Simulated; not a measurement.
# Re(0001) + 4 layers Os(0001) / 4.0 Å vacuum / Re(0001) under bias

Wanted: I(V), the biased transmission and the potential profile of Re(0001) + 4 layers Os(0001) / 4.0 Å vacuum / Re(0001).

Main program and level: unnamed code; plane-wave DFT, PBE, PAW files; density and current solved under bias between two reservoirs (Landauer), atoms on ideal sites; PAW set soft_1.

### 1. Set-up

The cell holds 26 atoms: 22 Re and 4 Os. Its edges and angles: a = 2.761 Å, b = 2.761 Å, c = 71.111 Å, α = 90.0°, β = 90.0°, γ = 120.0°. It derives from Re and Os. Regions: left lead, 15 atoms (11 Re and 4 Os); right lead, 11 atoms (11 Re). Vacuum lies along c.

### 2. The bias sweep

The density is solved on a 8×8 mesh with one point along the slab's normal, since vacuum closes the cell; the transmission takes a finer 18×18 mesh, because tunnelling weighs small parts of the zone. The current is taken at 300 K, and the energy step of 0.036 eV resolves that Fermi function; the density is filled with the wider smearing of 0.1 eV, which the coarser mesh needs. The outer part of each lead acts as a reservoir. Both signs of the bias are run because the two electrodes differ.

Contents of input.yaml:

```yaml
crystal:
  lattice:
    - [2.7608, 0.0, 0.0]
    - [-1.3804, 2.3909229348, 0.0]
    - [0.0, 0.0, 71.1105150146]
  atoms:
    - { symbol: Re, position: [0.3333333333, 0.6666666667, 0.0984383252] }
    - { symbol: Re, position: [0.6666666667, 0.3333333333, 0.1297853067] }
    - { symbol: Re, position: [0.3333333333, 0.6666666667, 0.1611322882] }
    - { symbol: Re, position: [0.6666666667, 0.3333333333, 0.1924792697] }
    - { symbol: Re, position: [0.3333333333, 0.6666666667, 0.2238262512] }
    - { symbol: Re, position: [0.6666666667, 0.3333333333, 0.2551732328] }
    - { symbol: Re, position: [0.3333333333, 0.6666666667, 0.2865202143] }
    - { symbol: Re, position: [0.6666666667, 0.3333333333, 0.3178671958] }
    - { symbol: Re, position: [0.3333333333, 0.6666666667, 0.3492141773] }
    - { symbol: Re, position: [0.6666666667, 0.3333333333, 0.3805611588] }
    - { symbol: Re, position: [0.3333333333, 0.6666666667, 0.4119081404] }
    - { symbol: Os, position: [0.6666666667, 0.3333333333, 0.4424758821] }
    - { symbol: Os, position: [0.3333333333, 0.6666666667, 0.4722643841] }
    - { symbol: Os, position: [0.6666666667, 0.3333333333, 0.5020528861] }
    - { symbol: Os, position: [0.3333333333, 0.6666666667, 0.5318413881] }
    - { symbol: Re, position: [0.3333333333, 0.6666666667, 0.5880918596] }
    - { symbol: Re, position: [0.6666666667, 0.3333333333, 0.6194388412] }
    - { symbol: Re, position: [0.3333333333, 0.6666666667, 0.6507858227] }
    - { symbol: Re, position: [0.6666666667, 0.3333333333, 0.6821328042] }
    - { symbol: Re, position: [0.3333333333, 0.6666666667, 0.7134797857] }
    - { symbol: Re, position: [0.6666666667, 0.3333333333, 0.7448267672] }
    - { symbol: Re, position: [0.3333333333, 0.6666666667, 0.7761737488] }
    - { symbol: Re, position: [0.6666666667, 0.3333333333, 0.8075207303] }
    - { symbol: Re, position: [0.3333333333, 0.6666666667, 0.8388677118] }
    - { symbol: Re, position: [0.6666666667, 0.3333333333, 0.8702146933] }
    - { symbol: Re, position: [0.3333333333, 0.6666666667, 0.9015616748] }
kpoints:
  mp_grid: { grid: [8, 8, 1] }
hamiltonian:
  xc: pbe
  pseudopotentials: { kind: paw, paw: { folder: soft_1 } }
scf:
  occupations: { method: fermi_dirac, width: 0.1 }
  max_iter: 80
output:
  current_voltage:
    leads: [[4, 6], [19, 21]]
    bias: [0.5, -0.5, 1.0, -1.0]
    kmesh: [18, 18]
    de: 0.036
    electrode_ends: [14, 15]
  write_potential: true
  write_density: true
  volumetric_format: npy
  elf: true
```

On the command line:

```sh
$ dft run input.yaml --threads 4 --pin off --max-ram 15360MiB --backend cpu --events-out ev --progress --plain --runs-dir out
```

Numbers of over 12 decimals in the logs are rounded to 6 here.

What it wrote:

```text
Engine: dft, aarch64-unknown-linux-gnu
Pseudopotentials: kind: paw
Pseudopotential: Re, paw, valence charge 15, recommended cutoff 420 eV (normal), soft_1/Re.paw
Pseudopotential: Os, paw, valence charge 16, recommended cutoff 420 eV (normal), soft_1/Os.paw
Functional definition: PBE
  parameter kappa = 0.804
  parameter beta = 0.066725
  exchange = pbe_x(kappa = kappa, mu = beta*pi^2/3)
  correlation = pbe_c(beta = beta)
Crystal: 26 atoms, lattice volume = 469.391 Å³
Basis set: ecut = 420 eV, 9183 PW (Γ)
Bands: 237, of which v1, the nominal top of the filled ones, is band 197 counted from 1 (196 counted from 0)
Symmetry: 6 space group operations
Space group: P3m1 (ITA 156), of the structure as read, at distance tolerance 7.8e-5 Å
k-points: 10 of 64 (time reversal used)
Non-local potential: Re, projectors of the file, l = 0: 3, l = 1: 2, l = 2: 2, l = 3: 1
Non-local potential: Os, projectors of the file, l = 0: 3, l = 1: 2, l = 2: 2, l = 3: 1
PAW form: soft (Blöchl's): semilocal exchange-correlation on the pseudo side does not see the compensation charge
PAW one-centre angular grid: Re, 590 points (default); XC on 64 Gauss nodes
PAW one-centre angular grid: Os, 590 points (default); XC on 64 Gauss nodes
Initial density: superposition of atomic densities (neutral atoms: chi_scale 0, normalization atom)
Initial wavefunctions: pseudopotential atomic-orbital guess
Functional: x = pbe(κ = 0.804, μ = 0.219515), c = pbe(β = 0.066725)
SCF iter   1: F=—  HF=-284671.859196 eV  |F-HF|=—  |Δ(HF+E_count)|=         —  Δρ=6.14e-2  dr2=4.21e2  ethr=3.10e-3  ⟨swp⟩=7.2  Hψ=8976  notcnv=0  defer=8
preconditioner: auto → LDOS  [metal: Δε(μ)=0.014 eV  Ē_g=5.758 eV  σ=0.100 eV  W_gap=0.04  n_scr=100 (ndim 8)  ℏωp=23.4 eV  f_vac=0.154  D(μ)=15.88/eV (n_scr^D=56)  β→1.0]
SCF iter   2: F=—  HF=-284667.733846 eV  |F-HF|=—  |Δ(HF+E_count)|=    4.13e0  Δρ=4.19e-2  dr2=1.26e2  ethr=3.10e-3  ⟨swp⟩=3.4  Hψ=5827  notcnv=0  defer=78
SCF iter   3: F=—  HF=-284664.153436 eV  |F-HF|=—  |Δ(HF+E_count)|=    3.58e0  Δρ=8.40e-3  dr2=3.83e0  ethr=3.10e-3  ⟨swp⟩=3.0  Hψ=5234  notcnv=0  defer=77
SCF iter   4: F=—  HF=-284664.011311 eV  |F-HF|=—  |Δ(HF+E_count)|=   1.42e-1  Δρ=2.75e-3  dr2=7.50e-1  ethr=9.73e-4  ⟨swp⟩=2.2  Hψ=3884  notcnv=0  defer=78
SCF iter   5: F=—  HF=-284663.998164 eV  |F-HF|=—  |Δ(HF+E_count)|=   1.31e-2  Δρ=1.10e-3  dr2=1.57e-1  ethr=1.90e-4  ⟨swp⟩=2.2  Hψ=3080  notcnv=0  defer=78
SCF iter   6: F=—  HF=-284663.997837 eV  |F-HF|=—  |Δ(HF+E_count)|=   3.26e-4  Δρ=4.92e-4  dr2=4.98e-3  ethr=4.00e-5  ⟨swp⟩=2.2  Hψ=2881  notcnv=0  defer=78
SCF iter   7: F=—  HF=-284663.997426 eV  |F-HF|=—  |Δ(HF+E_count)|=   4.12e-4  Δρ=1.63e-4  dr2=3.26e-4  ethr=1.26e-6  ⟨swp⟩=2.8  Hψ=4397  notcnv=0  defer=78
SCF iter   8: F=—  HF=-284663.997436 eV  |F-HF|=—  |Δ(HF+E_count)|=   9.91e-6  Δρ=8.35e-5  dr2=9.55e-5  ethr=8.27e-8  ⟨swp⟩=2.5  Hψ=3702  notcnv=0  defer=78
SCF iter   9: F=—  HF=-284663.998042 eV  |F-HF|=—  |Δ(HF+E_count)|=   6.07e-4  Δρ=3.43e-5  dr2=2.25e-5  ethr=2.42e-8  ⟨swp⟩=2.2  Hψ=3404  notcnv=0  defer=77
SCF iter  10: F=—  HF=-284663.998044 eV  |F-HF|=—  |Δ(HF+E_count)|=   1.49e-6  Δρ=1.10e-5  dr2=2.98e-6  ethr=5.70e-9  ⟨swp⟩=2.8  Hψ=3500  notcnv=0  defer=77
SCF iter  11: F=—  HF=-284663.998044 eV  |F-HF|=—  |Δ(HF+E_count)|=   6.25e-8  Δρ=3.75e-6  dr2=2.03e-7  ethr=7.56e-10  ⟨swp⟩=2.9  Hψ=3921  notcnv=0  defer=77
SCF iter  12: F=-284663.998044 eV  HF=-284663.998044 eV  |F-HF|=3.31e-8  |Δ(HF+E_count)|=   6.93e-9  Δρ=1.50e-6  dr2=4.45e-8  ethr=2.54e-11  ⟨swp⟩=10.4  Hψ=6566  notcnv=0
SCF 1 converged in 12 iterations: F = -284663.998044 eV  dr2 = 4.45e-8
  greatest PAW one-centre occupation: 1.000 electrons in one spin orbital (limit 2), on the Os atom at site 11 (counted from 0), in its partial waves of l = 0
bias +0 V, iteration  1: dr2 2.67e-1 eV, mean Fermi level 18.7880 eV
bias +0 V, iteration  2: dr2 1.83e-3 eV, mean Fermi level 18.7877 eV
bias +0 V, iteration  3: dr2 9.58e-4 eV, mean Fermi level 18.7887 eV
bias +0 V, iteration  4: dr2 5.05e-5 eV, mean Fermi level 18.7889 eV
bias +0 V, iteration  5: dr2 4.02e-6 eV, mean Fermi level 18.7892 eV
bias +0 V, iteration  6: dr2 1.52e-7 eV, mean Fermi level 18.7893 eV
bias +0 V, iteration  7: dr2 1.66e-8 eV, mean Fermi level 18.7893 eV
bias +0.5 V, iteration  1: dr2 6.79e2 eV, mean Fermi level 18.7822 eV
bias +0.5 V, iteration  2: dr2 1.12e2 eV, mean Fermi level 18.7659 eV
bias +0.5 V, iteration  3: dr2 6.78e-1 eV, mean Fermi level 18.7652 eV
bias +0.5 V, iteration  4: dr2 1.52e-2 eV, mean Fermi level 18.7643 eV
bias +0.5 V, iteration  5: dr2 1.15e-3 eV, mean Fermi level 18.7645 eV
bias +0.5 V, iteration  6: dr2 1.42e-4 eV, mean Fermi level 18.7642 eV
bias +0.5 V, iteration  7: dr2 1.66e-5 eV, mean Fermi level 18.7642 eV
bias +0.5 V, iteration  8: dr2 1.05e-6 eV, mean Fermi level 18.7642 eV
bias +0.5 V, iteration  9: dr2 6.31e-8 eV, mean Fermi level 18.7642 eV
bias -0.5 V, iteration  1: dr2 6.37e-1 eV, mean Fermi level 18.8155 eV
bias -0.5 V, iteration  2: dr2 4.60e-2 eV, mean Fermi level 18.8159 eV
bias -0.5 V, iteration  3: dr2 1.21e-3 eV, mean Fermi level 18.8162 eV
bias -0.5 V, iteration  4: dr2 4.12e-5 eV, mean Fermi level 18.8162 eV
bias -0.5 V, iteration  5: dr2 1.06e-5 eV, mean Fermi level 18.8160 eV
bias -0.5 V, iteration  6: dr2 1.32e-6 eV, mean Fermi level 18.8160 eV
bias -0.5 V, iteration  7: dr2 1.69e-7 eV, mean Fermi level 18.8160 eV
bias -0.5 V, iteration  8: dr2 2.18e-8 eV, mean Fermi level 18.8160 eV
[...]
bias -1 V, iteration  2: dr2 5.45e-2 eV, mean Fermi level 18.8436 eV
bias -1 V, iteration  3: dr2 2.17e-2 eV, mean Fermi level 18.8442 eV
bias -1 V, iteration  4: dr2 7.00e-4 eV, mean Fermi level 18.8435 eV
bias -1 V, iteration  5: dr2 6.61e-5 eV, mean Fermi level 18.8433 eV
bias -1 V, iteration  6: dr2 7.99e-6 eV, mean Fermi level 18.8434 eV
bias -1 V, iteration  7: dr2 1.86e-6 eV, mean Fermi level 18.8434 eV
bias -1 V, iteration  8: dr2 3.86e-7 eV, mean Fermi level 18.8433 eV
bias -1 V, iteration  9: dr2 2.57e-8 eV, mean Fermi level 18.8433 eV
transmission: 208 of 2072 steps passed
transmission: 415 of 2072 steps passed
[...]
transmission: 2146 of 2146 steps passed
WARN: The output density's exchange-correlation potential varies sharply where the density is thin. Do not read a vacuum level from v_tot or v_xc, or from such a field of the output density. On a cell that repeats whose density bears no net charge and no dipole along the vacuum's axis use v_es (v_loc + v_h of the components); under efield.dipole_correction with no amplitude use v_es + v_field, which holds any externa [...]
SCF converged after 12 iterations
Free energy (F): -284663.998044 eV
Harris-Foulkes:  -284663.998044 eV  (|F-HF|=3.31e-8)
Internal energy: -284663.224763 eV  (E = F + TS)
E sigma→0 (E₀):  -284663.611403 eV
Entropy (-TS):   -0.773281 eV (-29.742 meV/atom)
Fermi energy:    18.781748 eV
--- Per-component energies (eV) ---
  E_band       = -4006.471278
  E_kinetic    = 13461.208629
  E_local      = -685504.398233  (includes V_loc(G=0)·N_el)
  E_nonlocal   = 2550.175447
  E_hartree    = 338589.216982
  E_xc         = -8773.935090
  E_vxc        = -7359.165701  (∫ρ·V_xc dr)
  E_paw        = -227689.679167  (= ΣΔE_a)
  E_vpaw       = -4332.760105  (= ΣTr[D̂ρ^β])
  E_aug_tail   = 0.002911  (compensation charges beyond the density's cutoff)
  E_ewald      = 282704.183759
  E_smearing   = -0.773281  (= −TS)
  E_closure    = 0.000000  (closes the sum)
  Σ components = -284663.998044   (vs F -284663.998044, Δ=0.00e0)
--- Band table (eV; the first three rows and the last of 10) ---
  k-point 0: bands = [... 193 lower, 17.7063, 17.7625, 17.7625, 17.8536, 17.8536, 17.8583, 17.8583, 17.9050, ... 36 higher]
  k-point 1: bands = [... 193 lower, 17.8133, 17.8294, 17.8454, 17.9041, 17.9534, 17.9771, 18.0003, 18.0058, ... 36 higher]
  k-point 2: bands = [... 193 lower, 18.1903, 18.3022, 18.3511, 18.3900, 18.5130, 18.6682, 18.7623, 18.8694, ... 36 higher]
  k-point 9: bands = [... 193 lower, 18.7321, 18.7929, 18.9345, 19.0028, 19.3076, 19.3456, 19.6311, 19.8224, ... 36 higher]
--- Current–voltage curve ---
  leads      : [4, 6] from 7.00 to 29.29 and [19, 21] from 41.82 to 64.11 Å, reservoirs outside 21.19 and 49.93
  electrodes : end at 37.82 and 41.82 Å
  density    : 349 bands, filled at a thermal energy of 1.000e-1 eV; current at 300 K
  bias (V)   current (A)   every other point   every other energy   edges, levels   drop (V)   electrons moved   misfit (meV)   iterations
        +0      0.0000e0            0.0000e0             0.0000e0        0.0000e0     +0.000            0.00e0           85.9   7
      +0.5     5.7110e-6           3.7595e-6            5.7013e-6       2.0611e-8     +0.453           3.06e-3           46.5   9
      -0.5    -3.7739e-6          -2.4311e-6           -3.8049e-6       1.2244e-7     -0.467          -6.41e-3          104.7   8
        +1     1.1194e-5           7.5934e-6            1.1177e-5       5.3271e-8     +0.905           2.16e-3           62.0   10
        -1    -8.7210e-6          -7.3895e-6           -8.7716e-6       4.2330e-7     -0.922          -1.19e-2          129.3   9
  At 0 V the conductance is 9.5506e-6 S, 1.4469e14 S/m².
```

It took 25 min on 4 threads of Arm Neoverse V1, shared host; peak memory 4.3 GiB; 74 min of CPU time.

Numbers from this step:

```yaml
free_energy: -284663.9980 eV
energy_at_zero_smearing: -284663.6114 eV
fermi_energy: 18.78 eV
conductance_at_0_v: 1.45e14 S/m²
conductance_at_0_v_per_cell: 0.1233 G₀
current_at_0p5_v: 5.71e-6 A
voltage_drop_at_0p5_v: 0.4532 V
current_at_minus_0p5_v: -3.77e-6 A
voltage_drop_at_minus_0p5_v: -0.4674 V
current_at_1_v: 1.12e-5 A
voltage_drop_at_1_v: 0.9054 V
current_at_minus_1_v: -8.72e-6 A
voltage_drop_at_minus_1_v: -0.9224 V
cell_area: 6.601 Å²
i_v_at_the_lowest_positive_bias_per_cell: 0.1474 G₀
```

Cell area 6.601 Å². Table of current through one cell, I by bias:

```csv
bias (V),"current through one cell, I (μA)"
-1.000,-8.72
-0.500,-3.77
0.000,0
0.500,5.71
1.000,11.2
```

Curves for up to five of the biases; the window between the two Fermi levels is ±V/2. The transmission per spin, zone mean by energy, zero at the mean Fermi level; read off at these points:

```csv
energy (eV),0 V,0.5 V,-0.5 V,1 V,-1 V
-0.792,-,-,-,0.107,0.0830
-0.720,-,-,-,0.0811,0.103
-0.648,-,-,-,0.0959,0.129
-0.540,-,0.140,0.150,0.0949,0.113
-0.468,-,0.109,0.142,0.0870,0.0804
-0.396,-,0.117,0.0958,0.0949,0.112
-0.324,-,0.120,0.0993,0.133,0.105
-0.252,0.135,0.117,0.0831,0.128,0.139
-0.144,0.119,0.176,0.0839,0.153,0.127
-0.072,0.132,0.160,0.108,0.175,0.112
0.000,0.112,0.141,0.0617,0.197,0.116
0.072,0.170,0.153,0.104,0.163,0.0730
0.144,0.140,0.147,0.113,0.140,0.0650
0.252,0.195,0.114,0.0996,0.143,0.155
0.324,-,0.167,0.130,0.182,0.122
0.396,-,0.187,0.164,0.145,0.130
0.468,-,0.226,0.207,0.180,0.145
0.540,-,0.212,0.226,0.159,0.177
0.648,-,-,-,0.211,0.194
0.720,-,-,-,0.245,0.229
0.792,-,-,-,0.245,0.184
```

Open channels of the leads at 0 V, zone mean against energy, zero at the Fermi level:

```csv
energy (eV),channels left,channels right
-0.288,1.42,1.42
-0.252,1.33,1.36
-0.216,1.46,1.46
-0.180,1.41,1.45
-0.144,1.41,1.41
-0.108,1.30,1.25
-0.072,1.34,1.32
-0.036,1.30,1.28
0.000,1.28,1.28
0.036,1.33,1.33
0.072,1.39,1.35
0.108,1.30,1.30
0.144,1.30,1.30
0.180,1.30,1.31
0.216,1.34,1.36
0.252,1.38,1.32
0.288,1.38,1.38
```

The Hartree potential energy less that at 0 V, planar mean by z:

```csv
z (Å),0.5 V (eV),-0.5 V (eV),1 V (eV),-1 V (eV)
0.0,-0.0263,0.0258,-0.0486,0.0522
2.5,0.0953,-0.0960,0.195,-0.191
5.0,0.208,-0.207,0.421,-0.413
7.5,0.225,-0.223,0.456,-0.446
10.0,0.225,-0.223,0.455,-0.446
12.5,0.224,-0.223,0.454,-0.444
15.0,0.219,-0.219,0.444,-0.436
17.5,0.213,-0.215,0.434,-0.428
20.0,0.207,-0.214,0.420,-0.426
22.5,0.207,-0.214,0.419,-0.426
25.0,0.200,-0.210,0.400,-0.413
27.5,0.191,-0.195,0.379,-0.398
30.0,0.181,-0.188,0.345,-0.381
32.5,0.168,-0.174,0.308,-0.355
35.0,0.153,-0.165,0.267,-0.316
37.5,0.134,-0.180,0.234,-0.346
40.0,0.0362,-0.00250,0.0305,0.0706
42.5,-0.221,0.252,-0.412,0.474
45.0,-0.214,0.237,-0.406,0.451
47.5,-0.245,0.253,-0.482,0.489
50.0,-0.254,0.257,-0.502,0.505
52.5,-0.259,0.262,-0.515,0.518
55.0,-0.266,0.270,-0.528,0.541
57.5,-0.273,0.275,-0.540,0.550
60.0,-0.274,0.276,-0.542,0.553
62.5,-0.275,0.276,-0.543,0.553
65.0,-0.275,0.278,-0.546,0.557
67.5,-0.200,0.202,-0.398,0.404
70.0,-0.0803,0.0801,-0.157,0.161
```

ELF in the ca plane at fractional y = 0.667, with atoms of Re and Os within 0.2 Å of it. It is the smooth field of the valence electrons, not physical close to the nuclei.

Ten even steps from '0' (0.11) to '9' (0.71), each cell a mean:
```
42333333224532333443200024433342255224433343
42333333224532333443200024443342255324433343
33334433333333334432100012344334233233244334
34347764433234467762100002799635322343599734
44367674343333477784100004988844534543887953
44367674343333476774100004978844534543887953
34357774343234467762100002799635422442599733
33334433433323434532100011354334223233245324
```
Columns run along c (16.0 Å, from fractional 0.45 to 0.67 of the cell), rows up along a (2.8 Å). Atoms in or near the plane, at fractional coordinates: Os at (0.47, 0.33), Os at (0.53, 0.33), Re at (0.59, 0.33), Re at (0.65, 0.33).

Valence density in the ca plane at fractional y = 0.667, with atoms of Re and Os within 0.2 Å of it. It is the smooth field of the valence electrons, not physical close to the nuclei.

Ten even steps from '0' (0.3 e/Å³) to '9' (8.0 e/Å³), each cell a mean:
```
11000000000011000000000011000000000011000000
11000000000011000000000011100000000011000000
00000011000000000011000000000011000000000011
00000244200000000145300000000255300000000355
00000488510000000378610000000499610000001699
00000488510000000378610000000499610000001699
00000255200000000145300000000256300000000365
00000011000000000011000000000011000000000011
```
Columns run along c (16.0 Å, from fractional 0.31 to 0.54 of the cell), rows up along a (2.8 Å). Atoms in or near the plane, at fractional coordinates: Re at (0.35, 0.33), Re at (0.41, 0.33), Os at (0.47, 0.33), Os at (0.53, 0.33).

Electrostatic potential energy in the ca plane at fractional y = 0.667, with atoms of Re and Os within 0.2 Å of it. With pseudopotentials it is smooth inside the atoms' cores, unlike the true potential.

Values in eV, 5 rows by 16 columns, each cell a mean:
```
  6  16  16   1  -2  17  16  22  23  18  15  12 -10  16  15  17
 11   2   6   7   6   8   1  21  22   9   1  14   0  15  -3  12
 15 -35 -26  16  16 -19 -40  16  21 -19 -39  14  16   8 -46  -6
 16 -42 -32  17  17 -25 -47  15  20 -25 -46  14  18   6 -52 -10
 13  -9  -4  12  11   1 -12  20  22   1 -12  15   8  13 -17   7
```
Columns run along c (16.0 Å, from fractional 0.45 to 0.67 of the cell; values clipped at the 3rd and 97th percentile), rows up along a (2.8 Å). Atoms in or near the plane, at fractional coordinates: Os at (0.47, 0.33), Os at (0.53, 0.33), Re at (0.59, 0.33), Re at (0.65, 0.33).

The biased cycles converged, and the potential of a lead differs from one period to the next by at most 129 meV, more than the few hundredths of an eV wanted.

By hand: at 1 V the transmission averages 0.145 per spin between −V/2 and V/2, so I ≈ G0 T V = 7.748×10⁻⁵ S × 0.145 × 1 V = 1.1e-5 A, against 1.1e-5 A from the program's sum.

### 3. Slope of the curve

This step: plane-wave DFT, PBE, PAW files; density and current solved under bias between two reservoirs (Landauer), differences of the sweep; PAW set soft_1.

Table of dI/dV by differences by bias:

```csv
bias (V),dI/dV by differences (G0 a cell)
-0.750,0.128
-0.250,0.0974
0.250,0.147
0.750,0.142
```

Rectification, by row:

```csv
|V| (V),I(+V) / |I(-V)|
0.5,1.513
1,1.284
```

### 4. Summary of results

| Item | Value |
| --- | --- |
| conductance at 0 V | 1.4e14 S/m² |
| current density at -1 V | -1.32e14 A/m² |
| current density at -0.5 V | -5.72e13 A/m² |
| current density at 0.5 V | 8.65e13 A/m² |
| current density at 1 V | 1.70e14 A/m² |
| voltage drop at 1 V | 0.905 V |

In words: The junction passes 1.7e14 A/m² at 1 V and has a conductance of 1.4e14 S/m² at 0 V. With 0.12 G0 per surface cell the junction lies between tunnelling and contact. 90.5 % of the bias falls between the cuts in the two leads at 1 V, the rest at the reservoirs. From 0.5 to 1 V in size, I/V changes by a factor of 0.98 on the positive branch (near linear) and 1.2 on the negative one (superlinear). The leads' potential fails to repeat by up to 129 meV, more than the few hundredths of an eV wanted. On every other k-point the current differs by up to 36 % (at -0.5 V), so the mesh isn't converged. Spin-orbit coupling is left out, which matters for Os and Re. Os(0001) is stretched by 0.98 % in plane to fit Re(0001), at its own atomic volume. 1 further run is left out: refused by the program, or repeats without effect or without named leads.

[Logs are printed without paths, hosts, clocks, repeated set-up lines and the standing remarks that a program may print on its own settings, such as how far it seeks lower states.]

[Hosts, paths, dates, database ids (printed as entryN), source tags and the programs' standing remarks are cut or masked in the printed files.]
